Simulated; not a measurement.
# Sn wire along [110], 24 atoms a period, H-terminated: bands by functional, part 2 of 3

Aim: is the Sn wire along [110], 24 atoms a period, H-terminated a metal or a semiconductor?

DFT PBE, plane waves, PAW; relaxation of a wire's period; PAW set soft_1 (the session's first sound run).

So far. Step 2 (Relaxing the period): The cell's length comes to 4.724 Å with spin left out.

### 3. The wire at its relaxed period

This step: DFT PBE, plane waves, PAW; bands of a perfect wire; PAW set soft_1.

At the relaxed period the bands are computed along the axis; those that cross an energy going forward count the channels that a perfect wire would open there.

input.yaml

```yaml
crystal:
  lattice:
    - [23.783, 0.0, 0.0]
    - [0.0, 21.413, 0.0]
    - [0.0, 0.0, 4.7240094995]
  atoms:
    - { symbol: H, position: [0.145075519, 0.510202129, 0.0] }
    - { symbol: Sn, position: [0.188864546, 0.445390855, 0.0] }
    - { symbol: Sn, position: [0.395401075, 0.554481495, 0.0] }
    - { symbol: Sn, position: [0.394220337, 0.771561346, 0.0] }
    - { symbol: H, position: [0.436550291, 0.837913239, 0.0] }
    - { symbol: Sn, position: [0.465343195, 0.663862756, 0.0] }
    - { symbol: Sn, position: [0.465261016, 0.445056818, 0.0] }
    - { symbol: Sn, position: [0.673922379, 0.554444419, 0.0] }
    - { symbol: Sn, position: [0.672712291, 0.772169329, 0.0] }
    - { symbol: H, position: [0.715193395, 0.83845898, 0.0] }
    - { symbol: Sn, position: [0.741645941, 0.664448298, 0.0] }
    - { symbol: Sn, position: [0.743902456, 0.44564004, 0.0] }
    - { symbol: H, position: [0.214809337, 0.664378577, 0.20647941] }
    - { symbol: H, position: [0.785190663, 0.664378577, 0.29352059] }
    - { symbol: Sn, position: [0.258354059, 0.664448298, 0.5] }
    - { symbol: Sn, position: [0.256097544, 0.44564004, 0.5] }
    - { symbol: H, position: [0.284970419, 0.271921641, 0.5] }
    - { symbol: H, position: [0.284806605, 0.83845898, 0.5] }
    - { symbol: Sn, position: [0.327377161, 0.338448423, 0.5] }
    - { symbol: Sn, position: [0.326077621, 0.554444419, 0.5] }
    - { symbol: Sn, position: [0.327287709, 0.772169329, 0.5] }
    - { symbol: Sn, position: [0.533610003, 0.228129396, 0.5] }
    - { symbol: Sn, position: [0.534656805, 0.663862756, 0.5] }
    - { symbol: Sn, position: [0.534738984, 0.445056818, 0.5] }
    - { symbol: H, position: [0.563449709, 0.837913239, 0.5] }
    - { symbol: H, position: [0.576183645, 0.16183708, 0.5] }
    - { symbol: Sn, position: [0.604441616, 0.335821701, 0.5] }
    - { symbol: Sn, position: [0.604598925, 0.554481495, 0.5] }
    - { symbol: Sn, position: [0.605779663, 0.771561346, 0.5] }
    - { symbol: Sn, position: [0.811135454, 0.445390855, 0.5] }
    - { symbol: H, position: [0.854989307, 0.380632175, 0.5] }
    - { symbol: H, position: [0.854924481, 0.510202129, 0.5] }
    - { symbol: H, position: [0.785190663, 0.664378577, 0.70647941] }
    - { symbol: H, position: [0.214809337, 0.664378577, 0.79352059] }
    - { symbol: H, position: [0.145010693, 0.380632175, 0.0] }
    - { symbol: Sn, position: [0.395558384, 0.335821701, 0.0] }
    - { symbol: H, position: [0.423816355, 0.16183708, 0.0] }
    - { symbol: Sn, position: [0.466389997, 0.228129396, 0.0] }
    - { symbol: Sn, position: [0.672622839, 0.338448423, 0.0] }
    - { symbol: H, position: [0.715029581, 0.271921641, 0.0] }
kpoints:
  mp_grid: { grid: [1, 1, 17] }
  band_path: { path: ["Γ", Z], npoints: 90 }
scf:
  occupations: { method: fermi_dirac, width: 0.05 }
hamiltonian:
  xc: pbe
  pseudopotentials: { kind: paw, paw: { folder: soft_1 } }
output:
  dos: { e_range: [-5, 4] }
  write_potential: true
  write_density: true
  volumetric_format: npy
```

The run is started by

```
$ dft run input.yaml --threads 8 --pin off --max-ram 16384MiB --backend cpu --events-out ev --progress --plain --runs-dir out
```

Numbers of over 12 decimals in the logs are rounded to 6 here.

The log of the run:

```text
[...]
Crystal: 40 atoms, lattice volume = 2405.774 Å³
Basis set: ecut = 420 eV, 46991 PW (Γ)
Bands: 216, of which v1, the nominal top of the filled ones, is band 176 counted from 1 (175 counted from 0)
Symmetry: 4 space group operations
[...]
k-points: 9 of 17
[...]
SCF iter   1: F=—  HF=-144834.564227 eV  |F-HF|=—  |Δ(HF+E_count)|=         —  Δρ=2.63e-2  dr2=1.77e1  ethr=3.10e-3  ⟨swp⟩=6.7  Hψ=8463  notcnv=0  defer=89
[...]
SCF iter  13: F=-144829.840716 eV  HF=-144829.840716 eV  |F-HF|=7.54e-9  |Δ(HF+E_count)|=   1.71e-7  Δρ=4.09e-7  dr2=9.73e-9  ethr=2.84e-11  ⟨swp⟩=14.9  Hψ=8176  notcnv=0
SCF 1 converged in 13 iterations: F = -144829.840716 eV  dr2 = 9.73e-9
[...]
NSCF: frozen V_eff on 91 k-points
WARN: The output density's exchange-correlation potential varies sharply where the density is thin. Do not read a vacuum level from v_tot or v_xc, or from such a field of the output density. On a cell that repeats whose density bears no net charge and no dipole along the vacuum's axis use v_es (v_loc + v_h of the components); under efield.dipole_correction with no amplitude use v_es + v_field, which holds any externa [...]
SCF converged after 13 iterations
Free energy (F): -144829.840716 eV
[...]
Internal energy: -144829.840506 eV  (E = F + TS)
E sigma→0 (E₀):  -144829.840611 eV
Entropy (-TS):   -0.000210 eV (-0.005 meV/atom)
Fermi energy:    -0.159671 eV
[...]
--- Band table (eV; the first three rows and the last of 9) ---
  k-point 0: bands = [... 172 lower, -1.0563, -0.9637, -0.7441, -0.4594, 0.1411, 0.3403, 0.3930, 0.5008, ... 36 higher]
  k-point 1: bands = [... 172 lower, -1.1173, -0.9261, -0.8719, -0.7646, 0.4471, 0.5491, 0.5952, 0.7427, ... 36 higher]
  k-point 2: bands = [... 172 lower, -1.1398, -1.0923, -1.0667, -0.8588, 0.8336, 0.9600, 0.9888, 1.1247, ... 36 higher]
  k-point 8: bands = [... 172 lower, -1.6934, -1.6575, -1.6550, -1.5438, 0.8413, 0.8555, 1.3067, 1.3820, ... 36 higher]
```

Elapsed: 14 min, on 8 threads of Arm Neoverse V2, shared host; peak memory 14 GiB.

Reading the cycles: dr2 is the Hartree energy of the density residual (eV), the measure of convergence; HF is the Harris–Foulkes estimate of the energy, which meets the free energy F at convergence.

Numbers from this step:

```yaml
energy_at_zero_smearing: -144829.8406 eV
band_gap: 0.6005 eV
```

The electronic bands at the labelled points (eV, zero at the Fermi level; v1 is the highest filled band, c1 the lowest empty one):

```csv
point,v4,v3,v2,v1,c1,c2,c3,c4
Γ,-0.90,-0.80,-0.58,-0.30,0.30,0.50,0.55,0.66
halfway,-1.22,-1.14,-1.03,-1.01,1.21,1.25,1.64,1.70
Z,-1.52,-1.52,-1.44,-1.44,1.00,1.00,1.50,1.50
```

The gap is 0.600 eV, with spin left out.

The path shows a direct gap of 0.60 eV (valence top at Γ, conduction bottom at Γ).

### 4. Another level of theory

This step: DFT r2SCAN, plane waves, PAW; bands of a perfect wire at the PBE geometry; PAW set soft_1.

The atoms stay at the PBE geometry and the functional changes. r2SCAN also reads the kinetic-energy density; it often gives larger moments and wider gaps than PBE, at a higher cost.

Changes to input.yaml since step 3:

```diff
@@ -47,3 +47,3 @@
 kpoints:
-  mp_grid: { grid: [1, 1, 17] }
+  mp_grid: { grid: [1, 1, 13] }
   band_path: { path: ["Γ", Z], npoints: 90 }
@@ -52,8 +52,3 @@
 hamiltonian:
-  xc: pbe
+  xc: r2scan
   pseudopotentials: { kind: paw, paw: { folder: soft_1 } }
-output:
-  dos: { e_range: [-5, 4] }
-  write_potential: true
-  write_density: true
-  volumetric_format: npy
```

The log of the run:

```text
Engine: dft, aarch64-unknown-linux-gnu
Pseudopotentials: kind: paw
Pseudopotential: H, paw, valence charge 1, recommended cutoff 500 eV (meta_gga), soft_1/H.paw
Pseudopotential: Sn, paw, valence charge 14, recommended cutoff 500 eV (meta_gga), soft_1/Sn.paw
Functional definition: r2SCAN
  parameter k0 = 0.174
  parameter k1 = 0.065
  parameter a1 = 4.9479
  exchange = r2scan_x(k0 = k0, k1 = k1, a1 = a1)
  correlation = r2scan_c
Crystal: 40 atoms, lattice volume = 2405.774 Å³
Basis set: ecut = 500 eV, 61149 PW (Γ), exchange–correlation on 720×640×144 points (64 copies of the dense FFT grid, shifted against one another)
Bands: 216, of which v1, the nominal top of the filled ones, is band 176 counted from 1 (175 counted from 0)
Symmetry: 4 space group operations
Space group: Pma2 (ITA 28), of the structure as read, at distance tolerance 1.3e-4 Å
k-points: 7 of 13
Non-local potential: H, projectors of the file, l = 0: 2, l = 1: 1
Non-local potential: Sn, projectors of the file, l = 0: 2, l = 1: 2, l = 2: 2, l = 3: 1
PAW form: soft (Blöchl's): semilocal exchange-correlation on the pseudo side does not see the compensation charge
PAW frozen core: Sn, regenerated for the run's functional (the file was generated under x = pbe(κ = 0.804, μ = 0.219515), c = pbe(β = 0.066725))
PAW one-centre angular grid: H, 302 points (default); XC on 160 Gauss nodes
PAW one-centre angular grid: Sn, 590 points (default); XC on 160 Gauss nodes
Initial density: superposition of atomic densities (neutral atoms: chi_scale 0, normalization atom)
Initial wavefunctions: pseudopotential atomic-orbital guess
Functional: x = r2scan, c = r2scan; τ floored in thin density (d = 2e-4 eV/Å³)
SCF iter   1: F=—  HF=-145179.014525 eV  |F-HF|=—  |Δ(HF+E_count)|=         —  Δρ=2.52e-2  dr2=1.59e1  dr2_τ=1.28e-1  ethr=3.10e-3  ⟨swp⟩=6.7  Hψ=6052  notcnv=0  defer=54
preconditioner: auto → Resta (q_TF=auto, 1.980 Å⁻¹)  ε∞=2.0  [insulator: Δε(μ)=0.601 eV  Ē_g=8.085 eV  σ=0.050 eV  W_gap=1.00  n_scr=340 (ndim 8)  ℏωp=8.0 eV  f_vac=0.531  D(μ)=0.02/eV (n_scr^D=0)  ε∞_Penn≈2.0  vacuum switching on, ρ_ref=4.7e-3 e/Å³]
SCF iter   2: F=—  HF=-145176.758663 eV  |F-HF|=—  |Δ(HF+E_count)|=    2.26e0  Δρ=1.12e-2  dr2=3.93e0  dr2_τ=2.58e-2  ethr=3.10e-3  ⟨swp⟩=2.9  Hψ=2090  notcnv=0  defer=201
SCF iter   3: F=—  HF=-145177.017796 eV  |F-HF|=—  |Δ(HF+E_count)|=   2.59e-1  Δρ=4.34e-3  dr2=3.92e0  dr2_τ=9.28e-3  ethr=1.12e-3  ⟨swp⟩=3.4  Hψ=2141  notcnv=0  defer=198
SCF iter   4: F=—  HF=-145176.542043 eV  |F-HF|=—  |Δ(HF+E_count)|=   4.76e-1  Δρ=1.51e-3  dr2=1.48e-1  dr2_τ=1.42e-3  ethr=1.11e-3  ⟨swp⟩=3.6  Hψ=2289  notcnv=0  defer=201
[...]
SCF iter   8: F=—  HF=-145176.594085 eV  |F-HF|=—  |Δ(HF+E_count)|=   1.60e-3  Δρ=4.22e-5  dr2=7.04e-5  dr2_τ=1.34e-6  ethr=1.62e-7  ⟨swp⟩=2.0  Hψ=1700  notcnv=0  defer=205
SCF iter   9: F=—  HF=-145176.594279 eV  |F-HF|=—  |Δ(HF+E_count)|=   1.94e-4  Δρ=1.39e-5  dr2=1.35e-5  dr2_τ=1.08e-7  ethr=2.00e-8  ⟨swp⟩=2.0  Hψ=1872  notcnv=0  defer=205
SCF iter  10: F=—  HF=-145176.594308 eV  |F-HF|=—  |Δ(HF+E_count)|=   2.87e-5  Δρ=7.38e-6  dr2=1.24e-5  dr2_τ=3.67e-8  ethr=3.82e-9  ⟨swp⟩=3.7  Hψ=2944  notcnv=0  defer=205
SCF iter  11: F=—  HF=-145176.594311 eV  |F-HF|=—  |Δ(HF+E_count)|=   2.67e-6  Δρ=2.94e-6  dr2=3.08e-7  dr2_τ=5.34e-9  ethr=3.52e-9  ⟨swp⟩=2.0  Hψ=1560  notcnv=0  defer=205
SCF iter  12: F=—  HF=-145176.594312 eV  |F-HF|=—  |Δ(HF+E_count)|=   1.32e-6  Δρ=1.15e-6  dr2=1.23e-7  dr2_τ=1.14e-9  ethr=2.84e-11  ⟨swp⟩=17.0  Hψ=7008  notcnv=0
SCF iter  13: F=-145176.594312 eV  HF=-145176.594312 eV  |F-HF|=3.61e-9  |Δ(HF+E_count)|=   1.53e-7  Δρ=4.05e-7  dr2=2.91e-8  dr2_τ=9.82e-11  ethr=2.84e-11  ⟨swp⟩=4.7  Hψ=3662  notcnv=0
SCF 1 converged in 13 iterations: F = -145176.594312 eV  dr2 = 2.91e-8
[...]
NSCF: frozen V_eff on 91 k-points
WARN: the run was ended behind the SCF: a stop after 63 completed k-points of an NSCF pass taken by its consumer. The result of record stands; what else was asked for is given out only as far as it was finished by then, or is formed of that. The run will not end as completed
SCF converged after 13 iterations
Free energy (F): -145176.594312 eV
Harris-Foulkes:  -145176.594312 eV  (|F-HF|=3.61e-9)
Internal energy: -145176.594287 eV  (E = F + TS)
E sigma→0 (E₀):  -145176.594299 eV
Entropy (-TS):   -0.000025 eV (-0.001 meV/atom)
Fermi energy:    -0.173808 eV
--- Per-component energies (eV) ---
  E_band       = -5916.093048
  E_kinetic    = 4205.084171
  E_local      = -176933.938385  (includes V_loc(G=0)·N_el)
  E_nonlocal   = 3477.440200
  E_hartree    = 86727.096190
  E_xc         = -2879.772313
  E_vxc        = -2205.685413  (∫ρ·V_xc dr)
  E_paw        = -105504.460963  (= ΣΔE_a)
  E_vpaw       = -8057.490115  (= ΣTr[D̂ρ^β])
  E_aug_tail   = 0.001253  (compensation charges beyond the density's cutoff)
  E_vtau       = 144.362151  (kinetic-family band-sum trace: ∫τ·v_τ [+ j·A + Jᵃ·Aᵃ] dr)
  E_ewald      = 45714.307851
  E_core_change = 17.647709  (= ΣΔE_core)
  E_smearing   = -0.000025  (= −TS)
  E_closure    = -0.000000  (closes the sum)
  Σ components = -145176.594312   (vs F -145176.594312, Δ=0.00e0)
--- Band table (eV; the first three rows and the last of 7) ---
  k-point 0: bands = [... 172 lower, -1.2228, -1.1415, -0.9118, -0.6086, 0.2639, 0.4179, 0.4757, 0.5860, ... 36 higher]
  k-point 1: bands = [... 172 lower, -1.3035, -1.1738, -1.0301, -1.0199, 0.6852, 0.7498, 0.7971, 0.9671, ... 36 higher]
  k-point 2: bands = [... 172 lower, -1.3737, -1.3372, -1.2866, -1.0756, 1.1103, 1.2754, 1.3282, 1.3820, ... 36 higher]
  k-point 6: bands = [... 172 lower, -1.9138, -1.8853, -1.8649, -1.7358, 0.9416, 0.9635, 1.3567, 1.4570, ... 36 higher]
Error: SIGTERM received: cancelled by the caller after 63 completed k-points of an NSCF pass taken by its consumer, in an analysis behind the self-consistent cycle: that cycle's result was reported, and what else the deck asks for behind it is given out only as far as it was finished by then, or is formed of that: a resume of the run directory makes the rest
```

Wall time 15 min (8 threads); peak memory 14 GiB.

The run was cut off at the time limit after its SCF cycle had converged; no result of it is taken.

The program's message: “Error: SIGTERM received: cancelled by the caller after 63 completed k-points of an NSCF pass taken by its consumer, in an analysis behind the self-consistent cycle: that cycle's result was reported, a …”

### 5. Another level of theory

This step: DFT HSE06, plane waves, PAW; levels of a perfect wire at the PBE geometry; PAW set soft_1.

The atoms stay at the PBE geometry and the functional changes. HSE06 mixes in a quarter of short-range exact exchange, which removes part of the self-interaction that closes gaps; it is dear, so the mesh is thinner and no path is run. Against the first PBE run of this kind, the mesh along the wire has 7 points against 17.

Changes to input.yaml since step 4:

```diff
@@ -47,4 +47,3 @@
 kpoints:
-  mp_grid: { grid: [1, 1, 13] }
-  band_path: { path: ["Γ", Z], npoints: 90 }
+  mp_grid: { grid: [1, 1, 7] }
 scf:
@@ -52,3 +51,3 @@
 hamiltonian:
-  xc: r2scan
+  xc: hse06
   pseudopotentials: { kind: paw, paw: { folder: soft_1 } }
```

The log of the run:

```text
[...]
Crystal: 40 atoms, lattice volume = 2405.774 Å³
Basis set: ecut = 420 eV, 46991 PW (Γ)
Bands: 216, of which v1, the nominal top of the filled ones, is band 176 counted from 1 (175 counted from 0)
Symmetry: 4 space group operations
[...]
k-points: 4 of 7
[...]
SCF iter  11: F=-144829.820671 eV  HF=-144829.820683 eV  |F-HF|=1.12e-5  |Δ(HF+E_count)|=   3.51e-6  Δρ=1.65e-5  dr2=1.66e-5  ethr=2.05e-8  ⟨swp⟩=4.0  Hψ=1641  notcnv=0
[...]
Fermi energy:    -0.181343 eV
[...]
--- Band table (eV) ---
  k-point 0: bands = [... 172 lower, -1.3865, -1.3005, -1.0625, -0.7460, 0.3855]
  k-point 1: bands = [... 172 lower, -1.5256, -1.4832, -1.4451, -1.2108, 1.2202]
  k-point 2: bands = [... 172 lower, -1.8567, -1.7397, -1.6599, -1.6022, 1.2852]
  k-point 3: bands = [... 172 lower, -2.1102, -2.0824, -2.0153, -1.8514, 1.1064]
  guard bands above this table: 39 of the run's 216 bands. The solve was not asked for them (output.publish_guard_bands: true or output.eigenvalues: true publishes all)
[key lines of the parts left out:]
Free energy (F): -144929.852136 eV
```

It took 36 min on 8 threads; peak memory 9.9 GiB; 4.7 h of CPU time.

Numbers from this step:

```yaml
band_gap: 1.131 eV
```

The gap is 1.13 eV, against 0.600 eV under PBE at the relaxed period.

[end of part 2 of 3]

[Logs are printed without paths, hosts, clocks, repeated set-up lines and the standing remarks that a program may print on its own settings, such as how far it seeks lower states.]

[Hosts, paths, dates, database ids (printed as entryN), source tags and the programs' standing remarks are cut or masked in the printed files.]
